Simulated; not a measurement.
# Puckered SnSe monolayer in a perpendicular field

Wanted: the out-of-plane response of the puckered SnSe monolayer. A positive field points along +c.

Main program and level: unnamed code; plane-wave DFT, PBE-D3(BJ), built-in PAW, in the first sound run; inputs show where later runs differ.

This is a report of a sequence of runs, with most program output left out.

### Step 1. The starting structure

The cell holds 4 atoms: 2 Sn and 2 Se. Cell: a = 4.400 Å, b = 4.290 Å, c = 20.794 Å, α = 90.0°, β = 90.0°, γ = 90.0°. Vacuum lies along c.

### Step 2. Relaxing the slab

The starting cell is a guess, so the in-plane lattice and the atoms are relaxed first, with the slab cut off from its images along the normal. The program lengthens the vector along the normal by itself, so c and the volume that it reports differ from the typed ones.

Input file input.yaml:

```yaml
crystal:
  lattice:
    - [4.4, 0.0, 0.0]
    - [0.0, 4.29, 0.0]
    - [0.0, 0.0, 20.7936]
  atoms:
    - { symbol: Sn, position: [0.06, 0.0, 0.4328254848] }
    - { symbol: Se, position: [0.44, 0.5, 0.4376346568] }
    - { symbol: Se, position: [0.94, 0.0, 0.5623653432] }
    - { symbol: Sn, position: [0.56, 0.5, 0.5671745152] }
  periodic: [true, true, false]
kpoints:
  mp_grid: { grid: [8, 8, 1] }
hamiltonian:
  xc: pbe
  dispersion: d3bj
scf:
  occupations: { method: fermi_dirac, width: 0.05 }
  convergence: { dr2_threshold: 1.0e-09 }
relax:
  f_tol: 0.004
  max_steps: 90
  cell: {}
output:
  write_potential: true
  write_density: true
  volumetric_format: npy
```

Run with:

```console
dft run input.yaml --threads 4 --pin off --max-ram 6144MiB --backend cpu --events-out ev --progress --plain --runs-dir out
```

Wall time 80 s (4 threads of Arm Neoverse V2, shared host); peak memory 1.1 GiB; 5.2 min of CPU time.

Relaxation path:

| step | energy less that of the first step (eV) | largest force component (eV/Å) | volume (Å³) |
| --- | --- | --- | --- |
| 1 | 0.0000 | 0.7016 | 554.71 |
| 2 | -0.1051 | 0.4628 | 559.37 |
| 3 | -0.1552 | 0.0413 | 559.62 |
| 4 | -0.1575 | 0.0214 | 562.95 |
| 5 | -0.1581 | 0.0060 | 564.79 |
| 6 | -0.1586 | 0.0028 | 564.77 |
| 7 | -0.1587 | 0.0010 | 565.01 |
| 8* | -0.1590 | 0.0011 | 565.01 |

Relaxation steps marked * repeat the geometry before them on a plane-wave basis chosen anew for their cell, so energy and pressure can jump there.

Forces are held to the 4 operations that the run works with; a distortion that breaks them can't arise in this run.

| cell as run | before | after | change |
| --- | --- | --- | --- |
| a (Å) | 4.400 | 4.510 | +2.5 % |
| b (Å) | 4.290 | 4.263 | -0.6 % |

The atoms that moved most (Å, along periodic axes as changes of fractional coordinates times the final cell, across vacuum about the mean position):

| atom | dx | dy | dz | length |
| --- | --- | --- | --- | --- |
| Sn1 | -0.097 | 0.000 | -0.036 | 0.104 |
| Sn4 | -0.097 | 0.000 | 0.036 | 0.104 |
| Se2 | 0.097 | 0.000 | 0.027 | 0.101 |
| Se3 | 0.097 | 0.000 | -0.027 | 0.101 |

The relaxed structure:

```xyz
4
Lattice="4.5096 0.0000 0.0000 0.0000 4.2634 0.0000 0.0000 0.0000 29.3872" Properties=species:S:1:pos:R:3
Sn    0.1733    0.0000    8.9638
Se    2.0815    2.1317    9.1265
Se    4.3363    0.0000   11.6671
Sn    2.4281    2.1317   11.8298
```

The lattice constant a goes from 4.400 to 4.510 Å.

### Step 3. Atoms held, field 0

A sawtooth potential applies the field, turning back in the middle of the vacuum. With the dipole correction the typed value is the field outside the slab. The induced dipole is small, so the SCF threshold is tight.

The cell differs from the one that the last finished run ended in (c 29.387 → 20.866 Å).

Input file input.yaml:

```yaml
crystal:
  lattice:
    - [4.5096162814, 0.0, 0.0]
    - [0.0, 4.2634163485, 0.0]
    - [0.0, 0.0, 20.8659705516]
  atoms:
    - { symbol: Sn, position: [0.0384357547, 0.0, 0.4313242932] }
    - { symbol: Se, position: [0.4615642453, 0.5, 0.4391222825] }
    - { symbol: Se, position: [0.9615642453, 0.0, 0.5608777175] }
    - { symbol: Sn, position: [0.5384357547, 0.5, 0.5686757068] }
kpoints:
  mp_grid: { grid: [10, 10, 1] }
  band_path:
    path:
      - [0, 0, 0]
      - [0.5, 0, 0]
      - [0.5, 0.5, 0]
      - [0, 0, 0]
      - [0, 0.5, 0]
      - [0.5, 0.5, 0]
    npoints: 16
hamiltonian:
  xc: pbe
  dispersion: d3bj
scf:
  occupations: { method: fermi_dirac, width: 0.02585 }
  convergence: { dr2_threshold: 1.0e-10 }
efield:
  axis: 3
  dipole_correction: true
  ramp_position: 0.97
  ramp_width: 0.06
  amplitude: 0
output:
  dos: { projected: true, e_range: [-6, 5] }
  bader: true
  write_potential: true
  write_density: true
  volumetric_format: npy
  elf: true
```

Run time: 29 s. Hardware: 4 threads; peak memory 1.1 GiB; 1.9 min of CPU time.

Numbers from this step:

```
gap on the k-mesh                  : 1.144 eV
dipole along the normal            : -1.15e-6 e·Å
gap along the path                 : 1.138 eV
smallest direct gap along the path : 1.185 eV
ionisation energy, upper face      : 4.483 eV
electron affinity, upper face      : 3.345 eV
gap, the smaller of path and mesh  : 1.138 eV
```

Running mean over a fixed 2.8 Å (it still follows the layers) of the planar mean; the ramp of the sawtooth is left out. Electron's electrostatic potential energy less the Fermi level against z:

| z (Å) | electron's electrostatic potential energy less the Fermi level (eV) |
| --- | --- |
| 3.0 | 3.91 |
| 3.5 | 3.91 |
| 4.0 | 3.91 |
| 4.5 | 3.91 |
| 5.0 | 3.91 |
| 5.5 | 3.90 |
| 6.0 | 3.85 |
| 6.5 | 3.66 |
| 7.0 | 2.91 |
| 7.5 | 1.55 |
| 8.0 | 0.115 |
| 8.5 | -1.32 |
| 9.0 | -1.89 |
| 9.5 | -2.03 |
| 10.0 | -2.21 |
| 10.5 | -2.30 |
| 11.0 | -2.16 |
| 11.5 | -1.99 |
| 12.0 | -1.81 |
| 12.5 | -0.996 |
| 13.0 | 0.521 |
| 13.5 | 1.92 |
| 14.0 | 3.20 |
| 14.5 | 3.74 |
| 15.0 | 3.87 |
| 15.5 | 3.90 |
| 16.0 | 3.91 |
| 16.5 | 3.91 |
| 17.0 | 3.91 |
| 17.5 | 3.91 |

The density of states has structure finer than the step of the table below, so its rows give means over 0.25 eV, whole bins alone (the curve runs from -6 to 2.46 eV). Peaks (eV: height): -3.490: 5.90, -2.500: 4.55, -2.220: 7.12, -2.090: 7.06, -1.310: 5.35, -1.040: 5.70, 1.170: 6.37.

The density of states by energy, zero at the Fermi level of the run, which the smearing sets inside the gap; means over each step:

energy (eV), density of states (states/eV a cell) and a bar:
```
    -5.75       0.35 ##
    -5.50       0.01 
    -5.25       0.00 
    -5.00       0.00 
    -4.75       0.93 #####
    -4.50       1.33 #######
    -4.25       1.33 #######
    -4.00       1.99 ###########
    -3.75       3.05 #################
    -3.50       4.90 ###########################
    -3.25       3.71 #####################
    -3.00       3.26 ##################
    -2.75       2.87 ################
    -2.50       3.99 ######################
    -2.25       5.36 ##############################
    -2.00       2.82 ################
    -1.75       1.75 ##########
    -1.50       2.31 #############
    -1.25       4.16 #######################
    -1.00       4.16 #######################
    -0.75       0.36 ##
    -0.50       0.01 
    -0.25       0.00 
     0.00       0.00 
     0.25       0.00 
     0.50       0.01 
     0.75       0.47 ###
     1.00       2.65 ###############
     1.25       3.87 ######################
     1.50       2.55 ##############
     1.75       2.34 #############
     2.00       3.91 ######################
     2.25       3.45 ###################
```

Projected DOS per atom over height of the atomic layer and energy from the Fermi level. Layers: SnSe SnSe from below.

Ten even steps from '0' (0.00 states/eV) to '9' (1.19 states/eV), each cell a mean:
```
66
66
44
77
00
00
00
00
22
99
44
55
99
66
77
99
55
22
22
00
00
00
```
Columns: height of the atomic layer (Å) from 9.08 to 11.8; rows upwards: energy from the Fermi level (eV) from -5.96 to 2.41.

Electronic bands along the path, in eV, zero at the Fermi level of the run, which the smearing sets inside the gap:

| point | band 27 | band 28 | band 29 | band 30 | band 31 | band 32 | band 33 | band 34 |
| --- | --- | --- | --- | --- | --- | --- | --- | --- |
| Γ | -3.39 | -2.20 | -2.20 | -0.90 | 0.96 | 2.58 | 3.01 | 3.32 |
| halfway | -2.82 | -2.05 | -1.29 | -1.21 | 1.34 | 1.49 | 2.39 | 2.53 |
| X | -2.25 | -2.25 | -0.90 | -0.90 | 0.96 | 0.96 | 1.95 | 1.95 |
| halfway | -2.79 | -2.79 | -1.80 | -1.80 | 2.05 | 2.05 | 3.02 | 3.02 |
| S | -3.68 | -3.68 | -2.09 | -2.09 | 2.68 | 2.68 | 4.03 | 4.03 |
| halfway | -3.01 | -2.08 | -1.71 | -0.94 | 1.11 | 1.89 | 1.92 | 3.31 |
| Γ | -3.39 | -2.20 | -2.20 | -0.90 | 0.96 | 2.58 | 3.01 | 3.32 |
| halfway | -2.92 | -2.13 | -1.40 | -1.20 | 1.31 | 1.50 | 2.22 | 2.74 |
| Y | -2.32 | -2.32 | -1.15 | -1.15 | 0.84 | 0.84 | 1.70 | 1.70 |
| halfway | -2.90 | -2.90 | -1.90 | -1.90 | 1.92 | 1.92 | 2.93 | 2.93 |
| S | -3.68 | -3.68 | -2.09 | -2.09 | 2.68 | 2.68 | 4.03 | 4.03 |

Electrostatic potential energy in the ca plane at fractional y = 0.000, with atoms of Sn and Se within 0.2 Å of it. With pseudopotentials it is smooth inside the atoms' cores, unlike the true potential.

Ten even steps from '0' (-18 eV) to '9' (4 eV), each cell a mean:
```
99999999999999999984058404611440289999999999
99999999999999999987300037730110489999999999
99999999999999999998765678873114799999999999
99999999999999999999988899998778999999999999
99999999999999999999999999999999999999999999
99999999999999999999999999999999999999999999
99999999999999999999999999999999999999999999
99999999999999999999877789999999999999999999
99999999999999999997632368999889999999999999
99999999999999999986112016886447899999999999
99999999999999999973189704750001699999999999
99999999999999999973299913610430389999999999
```
Columns run along c (16.0 Å, from fractional 0.05 to 0.82 of the cell; values clipped at the 3rd and 97th percentile), rows up along a (4.5 Å). Atoms in or near the plane, at fractional coordinates: Sn at (0.43, 0.04), Se at (0.56, 0.96).

ELF in the ca plane at fractional y = 0.000, with atoms of Sn and Se within 0.2 Å of it. It is the smooth field of the valence electrons, not physical close to the nuclei.

Values, 7 rows by 16 columns, each cell a mean:
```
0.00 0.00 0.00 0.00 0.02 0.32 0.77 0.40 0.23 0.53 0.51 0.67 0.54 0.07 0.00 0.00
0.00 0.00 0.00 0.00 0.00 0.07 0.42 0.50 0.30 0.35 0.71 0.69 0.27 0.02 0.00 0.00
0.00 0.00 0.00 0.00 0.00 0.00 0.03 0.10 0.08 0.09 0.37 0.29 0.05 0.00 0.00 0.00
0.00 0.00 0.00 0.00 0.00 0.00 0.01 0.05 0.06 0.03 0.06 0.05 0.01 0.00 0.00 0.00
0.00 0.00 0.00 0.00 0.00 0.01 0.11 0.22 0.18 0.10 0.24 0.22 0.04 0.00 0.00 0.00
0.00 0.00 0.00 0.00 0.01 0.13 0.51 0.36 0.24 0.33 0.71 0.74 0.31 0.02 0.00 0.00
0.00 0.00 0.00 0.00 0.02 0.35 0.74 0.25 0.08 0.50 0.61 0.75 0.57 0.07 0.00 0.00
```
Columns run along c (16.0 Å, from fractional 0.05 to 0.82 of the cell), rows up along a (4.5 Å). Atoms in or near the plane, at fractional coordinates: Sn at (0.43, 0.04), Se at (0.56, 0.96).

Valence density in the ca plane at fractional y = 0.000, with atoms of Sn and Se within 0.2 Å of it. It is the smooth field of the valence electrons, not physical close to the nuclei.

Values in e/Å³, 7 rows by 16 columns, each cell a mean:
```
 0  0  0  0  0  0  0  1  3  0 11  5  0  0  0  0
 0  0  0  0  0  0  0  0  0  0  1  1  0  0  0  0
 0  0  0  0  0  0  0  0  0  0  0  0  0  0  0  0
 0  0  0  0  0  0  0  0  0  0  0  0  0  0  0  0
 0  0  0  0  0  0  0  0  0  0  0  0  0  0  0  0
 0  0  0  0  0  0  0  1  2  0  0  0  0  0  0  0
 0  0  0  0  0  0  0  4  8  0  7  3  0  0  0  0
```
Columns run along c (16.0 Å, from fractional 0.05 to 0.82 of the cell), rows up along a (4.5 Å). Atoms in or near the plane, at fractional coordinates: Sn at (0.43, 0.04), Se at (0.56, 0.96).

The gap is 1.14 eV, with the valence edge 4.48 eV and the conduction edge 3.34 eV under the upper vacuum level.

### Step 4. Atoms held, field 0.1 V/Å

input.yaml, as its differences from that of step 3:

```diff
@@ -32,6 +32,4 @@
   ramp_width: 0.06
-  amplitude: 0
+  amplitude: 0.1
 output:
-  dos: { projected: true, e_range: [-6, 5] }
-  bader: true
   write_potential: true
@@ -39,2 +37 @@
   volumetric_format: npy
-  elf: true
```

Run time: 23 s. Hardware: 4 threads; peak memory 0.98 GiB; 90 s of CPU time.

The dipole is 0.0583 e·Å, and the gap 1.138 eV.

### Step 5. Atoms held, field -0.1 V/Å

input.yaml, as its differences from that of step 4:

```diff
@@ -32,3 +32,3 @@
   ramp_width: 0.06
-  amplitude: 0.1
+  amplitude: -0.1
 output:
```

The job ended after 23 s (4 threads; peak memory 0.99 GiB).

The dipole is -0.0583 e·Å, and the gap 1.138 eV.

### Step 6. Atoms held, field 0.2 V/Å

input.yaml, as its differences from that of step 5:

```diff
@@ -32,3 +32,3 @@
   ramp_width: 0.06
-  amplitude: -0.1
+  amplitude: 0.2
 output:
```

It took 24 s on 4 threads; peak memory 0.98 GiB; 93 s of CPU time.

The dipole is 0.117 e·Å, and the gap 1.138 eV.

### Step 7. Single point, field -0.2 V/Å

input.yaml, as its differences from that of step 6:

```diff
@@ -32,3 +32,3 @@
   ramp_width: 0.06
-  amplitude: 0.2
+  amplitude: -0.2
 output:
```

Elapsed: 24 s, on 4 threads; peak memory 0.99 GiB; 93 s of CPU time.

The dipole is -0.117 e·Å, and the gap 1.138 eV.

### Step 8. Atoms held, field 0.35 V/Å

input.yaml, as its differences from that of step 7:

```diff
@@ -32,4 +32,6 @@
   ramp_width: 0.06
-  amplitude: -0.2
+  amplitude: 0.35
 output:
+  dos: { projected: true, e_range: [-6, 5] }
+  bader: true
   write_potential: true
@@ -37 +39,2 @@
   volumetric_format: npy
+  elf: true
```

Run time: 30 s. Hardware: 4 threads; peak memory 1.1 GiB; 2 min of CPU time.

The dipole is 0.204 e·Å, and the gap 1.136 eV.

### Step 9. Response, atoms held

This step: plane-wave DFT, PBE-D3(BJ), built-in PAW; response to a field along the normal, atoms held.

The dipoles give the slope, and the difference of two potentials shows where the field is screened.

Numbers from this step:

- equivalent conductor thickness p/(ε₀AE): 5.485 Å
- distance between the outer atoms: 2.866 Å

Dipole of the cell against applied field:

| applied field (V/Å) | dipole of the cell (e·Å) |
| --- | --- |
| -0.200 | -0.117 |
| -0.100 | -0.0583 |
| 0.000 | -1.2e-6 |
| 0.100 | 0.0583 |
| 0.200 | 0.117 |
| 0.350 | 0.204 |

Local field over the applied field, running mean. From the potentials at -0.1 and 0.1 V/Å; running mean over 2.5 Å. Local field over applied field against z:

z (Å), local field over applied field and a bar:
```
     4.06      0.999 ##############################
     4.49      0.998 ##############################
     4.93      0.994 ##############################
     5.36      0.986 ##############################
     5.80      0.966 #############################
     6.23      0.922 ############################
     6.67      0.838 #########################
     7.10      0.704 #####################
     7.53      0.539 ################
     7.97      0.379 ###########
     8.40      0.242 ######
     8.84      0.131 ###
     9.27      0.060 #
     9.71      0.040 
    10.14      0.050 
    10.72      0.050 
    11.16      0.040 
    11.59      0.060 #
    12.03      0.131 ###
    12.46      0.242 ######
    12.90      0.379 ###########
    13.33      0.539 ################
    13.77      0.704 #####################
    14.20      0.838 #########################
    14.64      0.922 ############################
    15.07      0.966 #############################
    15.50      0.986 ##############################
    15.94      0.994 ##############################
    16.37      0.998 ##############################
    16.81      0.999 ##############################
```

Electrons, planar mean, per unit field. Induced electron density against z:

z (Å), induced electron density (e/Å³ per V/Å) and a bar from the least value:
```
     4.06    0.00000 ###############
     4.35    0.00001 ###############
     4.78    0.00002 ###############
     5.07    0.00003 ###############
     5.51    0.00009 ###############
     5.80    0.00016 ################
     6.09    0.00029 ################
     6.52    0.00067 ##################
     6.81    0.00113 ###################
     7.10    0.00182 ######################
     7.53    0.00323 ###########################
     7.82    0.00396 ##############################
     8.26    0.00304 ###########################
     8.55    0.00113 ###################
     8.84   -0.00023 ##############
     9.27   -0.00080 ############
     9.56   -0.00019 ##############
     9.85    0.00062 #################
    10.29    0.00028 ################
    10.58   -0.00028 ##############
    11.01   -0.00062 #############
    11.30    0.00019 ################
    11.59    0.00080 ##################
    12.03    0.00023 ################
    12.32   -0.00113 ###########
    12.61   -0.00304 ###
    13.04   -0.00396 
    13.33   -0.00323 ###
    13.77   -0.00182 ########
    14.06   -0.00113 ###########
    14.35   -0.00067 ############
    14.78   -0.00029 ##############
    15.07   -0.00016 ##############
    15.36   -0.00009 ###############
    15.79   -0.00003 ###############
    16.08   -0.00002 ###############
    16.52   -0.00001 ###############
    16.81    0.00000 ###############
```

The smaller of the gaps on the path and on the k-mesh, counted as 0 under 0.03 eV. The gap stays at 1.14 eV for applied field from -0.2 to 0.35 V/Å.

By hand: between -0.1 and 0.1 V/Å the dipole changes by 0.1166 e·Å, a slope of 0.5828 e·Å²/V. A perfect conductor of thickness t has p = ε₀AEt, so t = 180.95 × 0.5828 / 19.226 = 5.48 Å (e/ε₀ = 180.95 V·Å, A in Å²).

The induced dipole is that of a conductor 5.48 Å thick.

### Step 10. Relaxing in the field, field 0.1 V/Å

This step: plane-wave DFT, PBE-D3(BJ), built-in PAW.

Now the atoms may follow the field. A weak field makes forces of meV/Å to tens of meV/Å, so the force tolerance is set well below the usual one.

input.yaml, the sections that differ from step 8:

```yaml
kpoints:
  mp_grid: { grid: [8, 8, 1] }
efield:
  axis: 3
  dipole_correction: true
  ramp_position: 0.97
  ramp_width: 0.06
  amplitude: 0.1
relax:
  f_tol: 0.001
  max_steps: 60
output:
  write_potential: true
  write_density: true
  volumetric_format: npy
# crystal, hamiltonian, scf: as in step 8
```

It took 19 s on 4 threads; peak memory 0.79 GiB; 72 s of CPU time.

No atom moved by 0.005 Å in the relaxation.

Numbers from this step:

```
gap on the k-mesh       : 1.237 eV
dipole along the normal : 0.06013 e·Å
```

The relaxation took 3 steps and lowered the energy by 9.3e-5 eV; the largest force on the free atoms ends at 4.4e-4 eV/Å.

The dipole is 0.0601 e·Å, and the gap on the mesh 1.237 eV.

### Step 11. Field on, atoms free, field -0.1 V/Å

The opposite sign, again from the field-free geometry; the difference of the two cancels what relaxes without a field.

input.yaml, as its differences from that of step 10:

```diff
@@ -23,3 +23,3 @@
   ramp_width: 0.06
-  amplitude: 0.1
+  amplitude: -0.1
 relax:
```

The job ended after 19 s (4 threads; peak memory 0.79 GiB).

No atom moved by 0.005 Å in the relaxation.

This step gave:

```yaml
dipole_along_the_normal: -0.06013 e·Å
```

The relaxation took 3 steps and lowered the energy by 9.3e-5 eV; the largest force on the free atoms ends at 4.4e-4 eV/Å.

The dipole is -0.0601 e·Å, and the gap on the mesh 1.237 eV.

[end of part 1 of 2]

[Logs are printed without paths, hosts, clocks, repeated set-up lines and the standing remarks that a program may print on its own settings, such as how far it seeks lower states.]

[Hosts, paths, dates, database ids (printed as entryN), source tags and the programs' standing remarks are cut or masked in the printed files.]

[Maps of the electrostatic potential energy from the program leave out the sawtooth potential of an applied field or a dipole correction, so their vacuum need not be flat; planar profiles and work functions include it.]
